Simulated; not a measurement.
# CO on W(100): change of the work function, part 4 of 5

How does CO on the hollow site change the work function of W(100) as the layer fills?

Plane-wave DFT, r2SCAN, built-in PAW (the session's first sound run).

So far, work function, upper face (eV): step 2 (the clean slab) 4.10; step 3 (22 atoms, coverage 0.25 ML, cell 2x2) 5.06; step 4 (24 atoms, coverage 0.5 ML, cell 2x2) 6.00; step 5 (7 atoms, coverage 1 ML, cell 1x1) 6.88.

### 7. The 0.25 ML cell at another level of theory, functional PBEsol

This step: plane-wave DFT, PBEsol, built-in PAW.

System of this step: W20CO (CO/W(100)). The cell holds 22 atoms: 20 W, 1 C and 1 O. Cell: a = 6.320 Å, b = 6.320 Å, c = 26.152 Å, α = 90.0°, β = 90.0°, γ = 90.0°. Vacuum lies along c.

The geometry is kept and the functional is PBEsol; other changes against the main runs: cutoff 500 → 420.

Contents of input.yaml:

```yaml
crystal:
  lattice:
    - [6.32, 0.0, 0.0]
    - [0.0, 6.32, 0.0]
    - [0.0, 0.0, 26.1517419168]
  atoms:
    - { symbol: W, position: [0.0, 0.0, 0.3441453357] }
    - { symbol: W, position: [0.25, 0.25, 0.4045619612] }
    - { symbol: W, position: [-0.0030962378, -0.0030962378, 0.4644411226] }
    - { symbol: W, position: [0.25, 0.25, 0.5216271485] }
    - { symbol: W, position: [0.0180161575, 0.0180161575, 0.5823765] }
    - { symbol: W, position: [0.0, 0.5, 0.3441453357] }
    - { symbol: W, position: [0.25, 0.75, 0.4045619612] }
    - { symbol: W, position: [-0.0030962378, 0.5030962378, 0.4644411226] }
    - { symbol: W, position: [0.25, 0.75, 0.527278881] }
    - { symbol: W, position: [0.0180161575, 0.4819838425, 0.5823765] }
    - { symbol: W, position: [0.5, 0.0, 0.3441453357] }
    - { symbol: W, position: [0.75, 0.25, 0.4045619612] }
    - { symbol: W, position: [0.5030962378, -0.0030962378, 0.4644411226] }
    - { symbol: W, position: [0.75, 0.25, 0.527278881] }
    - { symbol: W, position: [0.4819838425, 0.0180161575, 0.5823765] }
    - { symbol: W, position: [0.5, 0.5, 0.3441453357] }
    - { symbol: W, position: [0.75, 0.75, 0.4045619612] }
    - { symbol: W, position: [0.5030962378, 0.5030962378, 0.4644411226] }
    - { symbol: W, position: [0.75, 0.75, 0.5279836131] }
    - { symbol: W, position: [0.4819838425, 0.4819838425, 0.5823765] }
    - { symbol: C, position: [0.25, 0.25, 0.6161274699] }
    - { symbol: O, position: [0.25, 0.25, 0.6646014555] }
kpoints:
  mp_grid: { grid: [5, 5, 1] }
hamiltonian:
  xc: pbesol
scf:
  occupations: { method: fermi_dirac, width: 0.1 }
  convergence: { dr2_threshold: 1.0e-08 }
efield:
  axis: 3
  dipole_correction: true
  ramp_position: 0.97
  ramp_width: 0.06
output:
  write_potential: true
  write_density: true
  volumetric_format: npy
```

Command:

```
dft run input.yaml --threads 4 --pin off --max-ram 12288MiB --backend cpu --events-out ev --progress --plain --runs-dir out
```

Numbers of over 12 decimals in the logs are rounded to 6 here.

The log of the run:

```text
[...]
Crystal: 22 atoms, lattice volume = 1044.563 Å³
Basis set: ecut = 420 eV, 20459 PW (Γ)
Bands: 174, of which v1, the nominal top of the filled ones, is band 145 counted from 1 (144 counted from 0)
Symmetry: 8 space group operations
[...]
k-points: 6 of 25
[...]
SCF iter   1: F=—  HF=-205917.555414 eV  |F-HF|=—  |Δ(HF+E_count)|=         —  Δρ=1.18e-2  dr2=2.11e1  ethr=1.77e-3  p=-0.284 e·Å  D=-4.92e-2 V/Å  ΔV_dip=1.29 eV  dr2_dipole=7.90e0  V_vac-E_F(+/−)=5.67/4.38 eV  ⟨swp⟩=10.7  Hψ=5594  notcnv=0
[...]
SCF iter  11: F=-205917.010735 eV  HF=-205917.010735 eV  |F-HF|=8.73e-11  |Δ(HF+E_count)|=   1.94e-8  Δρ=3.45e-7  dr2=4.70e-9  ethr=3.45e-12  p=-0.177 e·Å  D=-3.06e-2 V/Å  ΔV_dip=0.80 eV  dr2_dipole=3.84e-10  V_vac-E_F(+/−)=5.14/4.34 eV  ⟨swp⟩=8.0  Hψ=2981  notcnv=0
SCF 1 converged in 11 iterations: F = -205917.010735 eV  dr2 = 4.70e-9
[...]
SCF converged after 11 iterations
Free energy (F): -205917.010735 eV
[...]
Internal energy: -205916.319473 eV  (E = F + TS)
E sigma→0 (E₀):  -205916.665104 eV
Entropy (-TS):   -0.691262 eV (-31.421 meV/atom)
Fermi energy:    3.760684 eV
Dipole field:    D = -0.030623 V/Å  (p = -0.176777 e·Å, saw-weighted, corrected)
Work function:   Φ+ = 5.1444 eV   Φ− = 4.3435 eV
[...]
--- Band table (eV; the first three rows and the last of 6) ---
  k-point 0: bands = [... 141 lower, 3.5391, 3.5590, 3.8164, 3.8164, 3.8874, 3.9257, 3.9383, 4.4091, ... 25 higher]
  k-point 1: bands = [... 141 lower, 3.6106, 3.6435, 3.6818, 3.8008, 3.9551, 3.9687, 4.3111, 4.3618, ... 25 higher]
  k-point 2: bands = [... 141 lower, 3.2541, 3.4306, 3.7445, 3.8634, 3.9385, 4.1170, 4.2115, 4.2601, ... 25 higher]
  k-point 5: bands = [... 141 lower, 3.4388, 3.4670, 3.5210, 3.5468, 3.5683, 3.7189, 3.7913, 3.8209, ... 25 higher]
```

Run time: 67 s. Hardware: 4 threads of Arm Neoverse V1, shared host; peak memory 3.6 GiB; 4.4 min of CPU time.

Reading the cycles: dr2 is the Hartree energy of the density residual (eV), the measure of convergence; HF is the Harris–Foulkes estimate of the energy, which meets the free energy F at convergence.

Numbers from this step:

```yaml
energy_at_zero_smearing: -205916.6651 eV
work_function_upper_face: 5.144 eV
work_function_lower_face: 4.344 eV
dipole_along_the_normal: -0.1768 e·Å
step_between_the_vacuum_levels: 0.8009 eV
```

The work function comes to 5.14 eV, +0.09 eV from the first level.

### 8. The 0.25 ML cell at another level of theory, functional revpbe

This step: plane-wave DFT, revPBE, built-in PAW.

The geometry is kept and the functional is revPBE; other changes against the main runs: cutoff 500 → 420.

Edit input.yaml of step 7 so:

```diff
@@ -31,3 +31,3 @@
 hamiltonian:
-  xc: pbesol
+  xc: revpbe
 scf:
```

The log of the run:

```text
[...]
Crystal: 22 atoms, lattice volume = 1044.563 Å³
Basis set: ecut = 420 eV, 20459 PW (Γ)
Bands: 174, of which v1, the nominal top of the filled ones, is band 145 counted from 1 (144 counted from 0)
Symmetry: 8 space group operations
[...]
k-points: 6 of 25
[...]
SCF iter   1: F=—  HF=-208679.324386 eV  |F-HF|=—  |Δ(HF+E_count)|=         —  Δρ=1.01e-2  dr2=1.94e1  ethr=1.77e-3  p=-0.284 e·Å  D=-4.92e-2 V/Å  ΔV_dip=1.29 eV  dr2_dipole=7.29e0  V_vac-E_F(+/−)=5.45/4.17 eV  ⟨swp⟩=10.5  Hψ=5610  notcnv=0
[...]
SCF iter  11: F=-208678.862521 eV  HF=-208678.862521 eV  |F-HF|=4.10e-9  |Δ(HF+E_count)|=   1.41e-8  Δρ=3.30e-7  dr2=2.58e-9  ethr=3.45e-12  p=-0.175 e·Å  D=-3.04e-2 V/Å  ΔV_dip=0.79 eV  dr2_dipole=3.81e-10  V_vac-E_F(+/−)=4.91/4.11 eV  ⟨swp⟩=7.0  Hψ=2978  notcnv=0
SCF 1 converged in 11 iterations: F = -208678.862521 eV  dr2 = 2.58e-9
[...]
SCF converged after 11 iterations
Free energy (F): -208678.862521 eV
[...]
Internal energy: -208678.174797 eV  (E = F + TS)
E sigma→0 (E₀):  -208678.518659 eV
Entropy (-TS):   -0.687724 eV (-31.260 meV/atom)
Fermi energy:    3.995696 eV
Dipole field:    D = -0.030353 V/Å  (p = -0.175219 e·Å, saw-weighted, corrected)
Work function:   Φ+ = 4.9070 eV   Φ− = 4.1132 eV
[...]
--- Band table (eV; the first three rows and the last of 6) ---
  k-point 0: bands = [... 141 lower, 3.7687, 3.7907, 4.0414, 4.0414, 4.1546, 4.1602, 4.1750, 4.6306, ... 25 higher]
  k-point 1: bands = [... 141 lower, 3.8378, 3.8834, 3.9202, 4.0372, 4.2002, 4.2034, 4.5365, 4.5922, ... 25 higher]
  k-point 2: bands = [... 141 lower, 3.4883, 3.6621, 3.9836, 4.0887, 4.1755, 4.3542, 4.4478, 4.4898, ... 25 higher]
  k-point 5: bands = [... 141 lower, 3.6734, 3.7039, 3.7576, 3.7819, 3.8049, 3.9535, 4.0258, 4.0568, ... 25 higher]
```

Elapsed: 66 s, on 4 threads; peak memory 3.7 GiB; 4.3 min of CPU time.

This step gave:

```
energy at zero smearing        : -208678.5187 eV
work function, upper face      : 4.907 eV
work function, lower face      : 4.113 eV
dipole along the normal        : -0.1752 e·Å
step between the vacuum levels : 0.7938 eV
```

The work function comes to 4.91 eV, -0.15 eV from the first level.

### 9. The 0.25 ML cell at another level of theory, functional RPBE

This step: plane-wave DFT, RPBE, built-in PAW.

The geometry is kept and the functional is RPBE; other changes against the main runs: cutoff 500 → 420.

Edit input.yaml of step 8 so:

```diff
@@ -31,3 +31,3 @@
 hamiltonian:
-  xc: revpbe
+  xc: rpbe
 scf:
```

The log of the run:

```text
[...]
Crystal: 22 atoms, lattice volume = 1044.563 Å³
Basis set: ecut = 420 eV, 20459 PW (Γ)
Bands: 174, of which v1, the nominal top of the filled ones, is band 145 counted from 1 (144 counted from 0)
Symmetry: 8 space group operations
[...]
k-points: 6 of 25
[...]
k-point 0: bands = [... 141 lower, 3.7893, 3.8114, 4.0614, 4.0614, 4.1782, 4.1809, 4.1972, 4.6499, ... 25 higher]
  k-point 1: bands = [... 141 lower, 3.8579, 3.9042, 3.9420, 4.0585, 4.2211, 4.2257, 4.5563, 4.6133, ... 25 higher]
  k-point 2: bands = [... 141 lower, 3.5099, 3.6833, 4.0055, 4.1088, 4.1975, 4.3760, 4.4695, 4.5106, ... 25 higher]
  k-point 5: bands = [... 141 lower, 3.6950, 3.7257, 3.7796, 3.8038, 3.8266, 3.9751, 4.0479, 4.0785, ... 25 higher]
[key lines of the parts left out:]
SCF converged after 11 iterations
Free energy (F): -208753.313544 eV
Fermi energy:    4.017159 eV
Dipole field:    D = -0.030642 V/Å  (p = -0.176885 e·Å, saw-weighted, corrected)
Work function:   Φ+ = 4.8939 eV   Φ− = 4.0925 eV
```

Wall time 65 s (4 threads); peak memory 3.7 GiB.

The work function comes to 4.89 eV, -0.16 eV from the first level.

### 10. The 0.25 ML cell at another level of theory, functional LDA

This step: plane-wave DFT, LDA, built-in PAW.

The geometry is kept and the functional is LDA; other changes against the main runs: cutoff 500 → 420.

Edit input.yaml of step 9 so:

```diff
@@ -31,3 +31,3 @@
 hamiltonian:
-  xc: rpbe
+  xc: lda
 scf:
```

The log of the run:

```text
[...]
Crystal: 22 atoms, lattice volume = 1044.563 Å³
Basis set: ecut = 420 eV, 20459 PW (Γ)
Bands: 174, of which v1, the nominal top of the filled ones, is band 145 counted from 1 (144 counted from 0)
Symmetry: 8 space group operations
[...]
k-points: 6 of 25
[...]
k-point 0: bands = [... 141 lower, 3.3241, 3.3609, 3.6035, 3.6035, 3.6601, 3.7048, 3.7293, 4.2064, ... 25 higher]
  k-point 1: bands = [... 141 lower, 3.3998, 3.4410, 3.4675, 3.5896, 3.7469, 3.7520, 4.1081, 4.1470, ... 25 higher]
  k-point 2: bands = [... 141 lower, 3.0826, 3.2259, 3.5294, 3.6652, 3.7203, 3.9032, 3.9986, 4.0408, ... 25 higher]
  k-point 5: bands = [... 141 lower, 3.2222, 3.2519, 3.3049, 3.3318, 3.3555, 3.5025, 3.5731, 3.6034, ... 25 higher]
[key lines of the parts left out:]
SCF converged after 11 iterations
Free energy (F): -203372.392560 eV
Fermi energy:    3.548109 eV
Dipole field:    D = -0.033312 V/Å  (p = -0.192297 e·Å, saw-weighted, corrected)
Work function:   Φ+ = 5.4046 eV   Φ− = 4.5335 eV
```

The job ended after 64 s (4 threads; peak memory 3.6 GiB; 4.2 min of CPU time).

The work function comes to 5.40 eV, +0.35 eV from the first level.

### 11. The series together

Times are for 4 threads of Arm Neoverse V1, shared host. Results by setting:

```
no.  functional  work function, upper face (eV)  dipole along the normal (e·Å)  time  memory (GiB)
  1      pbesol                           5.144                        -0.1768  67 s           3.6
  2      revpbe                           4.907                        -0.1752  66 s           3.7
  3        rpbe                           4.894                        -0.1769  65 s           3.7
  4         lda                           5.405                        -0.1923  64 s           3.6
```

### 12. The same run with other settings

This step: plane-wave DFT, r2SCAN, built-in PAW.

System of this step: W5CO (CO/W(100)). The cell holds 7 atoms: 5 W, 1 C and 1 O. Its edges and angles: a = 3.160 Å, b = 3.160 Å, c = 26.152 Å, α = 90.0°, β = 90.0°, γ = 90.0°. Vacuum lies along c.

A run with a changed input: it repeats the earlier run at 1 ML with scf.occupations.method from fermi_dirac to cold, scf.occupations.width from 0.1 to 0.05 and scf.lower_state_search to off.

Contents of input.yaml:

```yaml
crystal:
  lattice:
    - [3.16, 0.0, 0.0]
    - [0.0, 3.16, 0.0]
    - [0.0, 0.0, 26.1517419168]
  atoms:
    - { symbol: W, position: [0.0, 0.0, 0.3441453357] }
    - { symbol: W, position: [0.5, 0.5, 0.4045619612] }
    - { symbol: W, position: [0.0, 0.0, 0.4640761515] }
    - { symbol: W, position: [0.5, 0.5, 0.5266866675] }
    - { symbol: W, position: [0.0, 0.0, 0.5801613489] }
    - { symbol: C, position: [0.5, 0.5, 0.6114981544] }
    - { symbol: O, position: [0.5, 0.5, 0.6558546643] }
kpoints:
  mp_grid: { grid: [10, 10, 1] }
hamiltonian:
  xc: r2scan
scf:
  occupations: { method: cold, width: 0.05 }
  convergence: { dr2_threshold: 1.0e-08 }
  lower_state_search: "off"
efield:
  axis: 3
  dipole_correction: true
  ramp_position: 0.97
  ramp_width: 0.06
relax:
  f_tol: 0.02
  max_steps: 60
  constraints: [{ sites: [0, 1] }]
output:
  bader: true
  write_potential: true
  write_density: true
  volumetric_format: npy
```

The log of the run:

```text
[...]
Crystal: 7 atoms, lattice volume = 261.141 Å³
Basis set: ecut = 500 eV, 6603 PW (Γ), exchange–correlation on 96×96×768 points (64 copies of the dense FFT grid, shifted against one another)
Bands: 48, of which v1, the nominal top of the filled ones, is band 40 counted from 1 (39 counted from 0)
Symmetry: 8 space group operations
[...]
k-points: 21 of 100
[...]
SCF iter   1: F=—  HF=-52800.474429 eV  |F-HF|=—  |Δ(HF+E_count)|=         —  Δρ=1.08e-2  dr2=4.79e-1  dr2_τ=5.89e-1  ethr=1.77e-3  p=-0.086 e·Å  D=-5.98e-2 V/Å  ΔV_dip=1.56 eV  dr2_dipole=1.15e-2  V_vac-E_F(+/−)=5.97/4.40 eV  ⟨swp⟩=10.1  Hψ=5153  notcnv=0  defer=1
[...]
SCF iter  11: F=-52800.509268 eV  HF=-52800.509268 eV  |F-HF|=3.93e-9  |Δ(HF+E_count)|=   3.02e-8  S|Δr|=    0.00e0  Δρ=1.20e-6  dr2=8.60e-9  dr2_τ=9.22e-10  ethr=1.25e-11  p=-0.101 e·Å  D=-6.99e-2 V/Å  ΔV_dip=1.83 eV  dr2_dipole=1.52e-9  V_vac-E_F(+/−)=6.09/4.26 eV  ⟨swp⟩=10.2  Hψ=8144  notcnv=0
SCF 1 converged in 11 iterations: F = -52800.509268 eV  dr2 = 8.60e-9
[...]
relax step   1: F+E_penalty+E_count = -52800.50926759 eV  Δ(F+E_penalty+E_count) = +0.000e0 eV  max|allowed force component| = 5.638e0 eV/Å  Δτ_max = 0.0000 Å  (11 SCF iters, accepted)
[...]
SCF iter  13: F=-52800.785217 eV  HF=-52800.785217 eV  |F-HF|=6.77e-10  |Δ(HF+E_count)|=  5.31e-10  S|Δr|=    0.00e0  Δρ=3.88e-7  dr2=5.22e-10  dr2_τ=4.44e-11  ethr=1.25e-11  p=-0.134 e·Å  D=-9.30e-2 V/Å  ΔV_dip=2.43 eV  dr2_dipole=2.56e-11  V_vac-E_F(+/−)=6.78/4.35 eV  ⟨swp⟩=11.6  Hψ=7685  notcnv=0
SCF 2 converged in 13 iterations: F = -52800.785217 eV  dr2 = 5.22e-10
relax step   2: F+E_penalty+E_count = -52800.78521684 eV  Δ(F+E_penalty+E_count) = -2.759e-1 eV  max|allowed force component| = 2.207e0 eV/Å  Δτ_max = 0.1865 Å  (13 SCF iters, accepted)
SCF iter   1: F=—  HF=-52800.519071 eV  |F-HF|=—  |Δ(HF+E_count)|=         —  Δρ=7.46e-3  dr2=3.76e-1  dr2_τ=1.66e0  ethr=3.00e-3  p=-0.134 e·Å  D=-9.30e-2 V/Å  ΔV_dip=2.43 eV  dr2_dipole=5.75e-2  V_vac-E_F(+/−)=6.77/4.34 eV  ⟨swp⟩=4.2  Hψ=2151  notcnv=0  defer=46
[...]
SCF iter  13: F=-52800.856347 eV  HF=-52800.856347 eV  |F-HF|=4.93e-9  |Δ(HF+E_count)|=   1.16e-8  S|Δr|=    0.00e0  Δρ=1.64e-6  dr2=5.84e-9  dr2_τ=3.89e-10  ethr=1.25e-11  p=-0.144 e·Å  D=-9.97e-2 V/Å  ΔV_dip=2.61 eV  dr2_dipole=9.27e-13  V_vac-E_F(+/−)=6.92/4.31 eV  ⟨swp⟩=12.1  Hψ=8044  notcnv=0
SCF 3 converged in 13 iterations: F = -52800.856347 eV  dr2 = 5.84e-9
relax step   3: F+E_penalty+E_count = -52800.85634697 eV  Δ(F+E_penalty+E_count) = -7.113e-2 eV  max|allowed force component| = 7.753e-1 eV/Å  Δτ_max = 0.1080 Å  (13 SCF iters, accepted)
[...]
relax step   4: F+E_penalty+E_count = -52800.86797597 eV  Δ(F+E_penalty+E_count) = -1.163e-2 eV  max|allowed force component| = 3.039e-2 eV/Å  Δτ_max = 0.0409 Å  (13 SCF iters, accepted)
SCF iter   1: F=—  HF=-52800.864607 eV  |F-HF|=—  |Δ(HF+E_count)|=         —  Δρ=8.23e-4  dr2=1.05e-3  dr2_τ=1.10e-2  ethr=3.24e-5  p=-0.141 e·Å  D=-9.76e-2 V/Å  ΔV_dip=2.55 eV  dr2_dipole=9.16e-6  V_vac-E_F(+/−)=6.88/4.33 eV  ⟨swp⟩=2.1  Hψ=1871  notcnv=0  defer=58
[...]
SCF iter  10: F=-52800.868162 eV  HF=-52800.868162 eV  |F-HF|=9.27e-9  |Δ(HF+E_count)|=   1.29e-8  S|Δr|=    0.00e0  Δρ=1.91e-6  dr2=8.27e-9  dr2_τ=8.61e-10  ethr=1.25e-11  p=-0.141 e·Å  D=-9.76e-2 V/Å  ΔV_dip=2.55 eV  dr2_dipole=4.58e-11  V_vac-E_F(+/−)=6.88/4.33 eV  ⟨swp⟩=10.9  Hψ=8722  notcnv=0
SCF 5 converged in 10 iterations: F = -52800.868162 eV  dr2 = 8.27e-9
relax step   5: F+E_penalty+E_count = -52800.86816153 eV  Δ(F+E_penalty+E_count) = -1.856e-4 eV  max|allowed force component| = 6.921e-3 eV/Å  Δτ_max = 0.0092 Å  (10 SCF iters, accepted)
[...]
SCF iter   5: F=-52800.868162 eV  HF=-52800.868162 eV  |F-HF|=9.09e-10  |Δ(HF+E_count)|=  7.35e-10  S|Δr|=    0.00e0  Δρ=2.56e-7  dr2=2.73e-10  dr2_τ=2.85e-11  ethr=1.01e-11  p=-0.141 e·Å  D=-9.76e-2 V/Å  ΔV_dip=2.55 eV  dr2_dipole=2.67e-12  V_vac-E_F(+/−)=6.88/4.33 eV  ⟨swp⟩=9.3  Hψ=6887  notcnv=0
SCF 6 converged in 5 iterations: F = -52800.868162 eV  dr2 = 2.73e-10
[...]
SCF converged after 5 iterations
Stability not checked: this state was not tested for a lower state beside it, because cold or Methfessel-Paxton smearing, or corrected tetrahedra, fill the levels in a way that the test cannot read (fill_not_monotonic; see scf.lower_state_search)
Free energy (F): -52800.868162 eV
[...]
Internal energy: -52800.870606 eV  (E = F + TS)
E sigma→0 (E₀):  -52800.868976 eV
Entropy (-TS):   0.002445 eV (0.349 meV/atom)
Fermi energy:    3.794720 eV
Dipole field:    D = -0.097629 V/Å  (p = -0.140894 e·Å, saw-weighted, corrected)
Work function:   Φ+ = 6.8798 eV   Φ− = 4.3267 eV
[...]
--- Forces (eV/Å), atoms counted from 1 ---
  atom   1  W      0.00000000    -0.00000000     1.55135212
  atom   2  W     -0.00000000    -0.00000000    -1.54579500
  atom   3  W     -0.00000000    -0.00000000    -0.00383170
  atom   4  W     -0.00000000    -0.00000000    -0.00692854
  atom   5  W      0.00000000    -0.00000000     0.00020690
  atom   6  C      0.00000000    -0.00000000     0.00554053
  atom   7  O     -0.00000000    -0.00000000    -0.00058291
  max |Σ_I F_I| component: 3.86e-5 eV/Å
--- Band table (eV; the first three rows and the last of 21) ---
  k-point 0: bands = [... 36 lower, 2.7939, 3.2343, 3.5973, 3.6489, 3.6489, 3.7427, 4.2179, 4.5781, ... 4 higher]
  k-point 1: bands = [... 36 lower, 2.9248, 3.1534, 3.1575, 3.5675, 3.7181, 4.1899, 4.3844, 4.4694, ... 4 higher]
  k-point 2: bands = [... 36 lower, 2.4616, 2.9079, 2.9151, 3.6391, 4.2098, 4.3105, 4.4003, 4.4831, ... 4 higher]
  k-point 20: bands = [... 36 lower, 2.5782, 3.3366, 3.3366, 5.5427, 5.9651, 5.9822, 5.9822, 6.1732, ... 4 higher]
--- Relaxed structure (5 steps of the walk, 5 accepted, 0 SCFs on fresh bases) ---
  F+E_penalty+E_count = -52800.86816153 eV   max|allowed force component| = 6.921e-3 eV/Å
  atoms:
    - { symbol: W, position: [0.0, 0.0, 0.3441453357] }
    - { symbol: W, position: [0.500000, 0.500000, 0.4045619612] }
    - { symbol: W, position: [6.863400815137725e-19, 0, 0.464503] }
    - { symbol: W, position: [0.500000, 0.500000, 0.524910] }
    - { symbol: W, position: [7.001672026425783e-18, 0, 0.584516] }
    - { symbol: C, position: [0.500000, 0.500000, 0.614789] }
    - { symbol: O, position: [0.500000, 0.500000, 0.661875] }
--- Bader charges: 7 sites ---
  site symbol  charge [e]  shift [e]
     0      W     -0.1092     0.0000
     1      W      0.1050     0.0000
     2      W      0.0889     0.0000
     3      W      0.2615     0.0004
     4      W      0.7172     0.0010
     5      C      0.0031     0.0029
     6      O     -1.0665     0.0043
  estimated error of the sums over rays = 7.5e-4 e
```

The job ended after 1.9 min (4 threads; peak memory 1.1 GiB; 7.4 min of CPU time).

The steps of the relaxation:

```csv
step,energy less that of the first step (eV),largest force component (eV/Å)
1,0.0000,5.6378
2,-0.2759,2.2071
3,-0.3471,0.7753
4,-0.3587,0.0304
5,-0.3589,0.0069
```

Forces are held to the 8 operations that the run works with; a distortion that breaks them can't arise in this run.

The atoms that moved most (Å):

| atom | dx | dy | dz | length |
| --- | --- | --- | --- | --- |
| O7 | 0.000 | 0.000 | 0.157 | 0.157 |
| W5 | 0.000 | 0.000 | 0.114 | 0.114 |
| C6 | 0.000 | 0.000 | 0.086 | 0.086 |
| W4 | 0.000 | 0.000 | -0.046 | 0.046 |
| W3 | 0.000 | 0.000 | 0.011 | 0.011 |

This step gave:

* energy at zero smearing: -52800.8690 eV
* work function, upper face: 6.880 eV
* work function, lower face: 4.327 eV
* dipole along the normal: -0.1409 e·Å
* step between the vacuum levels: 2.553 eV

| quantity | this run | earlier run | difference |
| --- | --- | --- | --- |
| work function, upper face (eV) | 6.880 | 6.881 | -9.4e-4 |
| work function, lower face (eV) | 4.327 | 4.250 | 0.076 |
| dipole along the normal (e·Å) | -0.1409 | -0.1452 | 0.0043 |

What moves beyond 0.01 in its unit (for the dipole 0.5 % and 5e-5 e·Å): work function, lower face (+0.0762 eV) and dipole along the normal (+0.00426 e·Å).

(Continued in part 5 of 5.)

[Logs are printed without paths, hosts, clocks, repeated set-up lines and the standing remarks that a program may print on its own settings, such as how far it seeks lower states.]

[Hosts, paths, dates, database ids (printed as entryN), source tags and the programs' standing remarks are cut or masked in the printed files.]

[Maps of the electrostatic potential energy from the program leave out the sawtooth potential of an applied field or a dipole correction, so their vacuum need not be flat; planar profiles and work functions include it.]
